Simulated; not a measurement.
### Simulated STM of Pt(110)-(1x3)-Fe surface alloy

The cell holds 15 atoms: 14 Pt and 1 Fe. Its edges and angles: a = 11.760 Å, b = 2.772 Å, c = 22.844 Å, α = 90.0°, β = 90.0°, γ = 90.0°. Vacuum lies along c.

- method: plane-wave DFT, PBE, built-in PAW; Tersoff-Hamann images (and 1 further level or step)
- program: unnamed code
- settings of one run: cutoff 420 eV, 6×22×1 k-mesh, Fermi-Dirac occupations, smearing width 0.05 eV, collinear spin, surface Pt(110)-(1x3)-Fe surface alloy, biases (-0.1, -0.5, -1, 0.1, 0.5, 1) V, heights (3, 4.5) Å, PAW set soft 2, starting moments on Fe, summing to 3 μB
- cost: 4 runs, 39 min in all on 4 threads of Arm Neoverse V1, shared host (the runs of this entry)
- notes: The run is spin-polarised, with a total moment of 4.89 μB a cell (absolute 5.17). The program’s warnings: published levels not confirmed and xc potential rough in thin density. Windows of 0.1 eV or less hold few states of the mesh, so their images are sensitive to sampling. The in-plane cell was held at the value typed in, not relaxed. Spin-orbit coupling is left out, which matters for the bands of elements this heavy.
- work function: 4.81 eV
- filled states, sample bias -0.1 V, setpoint the mean density at 3 Å: corrugation 0.81 Å, highest over Pt
- filled states, sample bias -0.1 V, setpoint the mean density at 4.5 Å: corrugation 0.57 Å, highest over Pt
- filled states, sample bias -0.5 V, setpoint the mean density at 3 Å: corrugation 0.67 Å, highest over Pt
- filled states, sample bias -0.5 V, setpoint the mean density at 4.5 Å: corrugation 0.31 Å, highest over Pt
- filled states, sample bias -1 V, setpoint the mean density at 3 Å: corrugation 0.60 Å, highest over Pt
- filled states, sample bias -1 V, setpoint the mean density at 4.5 Å: corrugation 0.30 Å, highest over Pt
- empty states, sample bias +0.1 V, setpoint the mean density at 3 Å: corrugation 0.74 Å, highest over Pt
- empty states, sample bias +0.1 V, setpoint the mean density at 4.5 Å: corrugation 0.53 Å, highest over Pt
- empty states, sample bias +0.5 V, setpoint the mean density at 3 Å: corrugation 0.60 Å, highest over Pt
- empty states, sample bias +0.5 V, setpoint the mean density at 4.5 Å: corrugation 0.36 Å, highest over Pt
- empty states, sample bias +1 V, setpoint the mean density at 3 Å: corrugation 0.57 Å, highest over Fe
- empty states, sample bias +1 V, setpoint the mean density at 4.5 Å: corrugation 0.32 Å, highest over Fe

The bright spots lie over Pt in the filled states and over Pt or, by bias and height, over Fe in the empty states, with corrugations from 0.30 to 0.81 Å. Between 3 and 5 Å the density falls as exp(−2κz) with κ from 1.13 to 1.20 Å⁻¹, so the current drops by a factor of 9.6 to 11 per ångström.

[Hosts, paths, dates, database ids (printed as entryN), source tags and the programs' standing remarks are cut or masked in the printed files.]
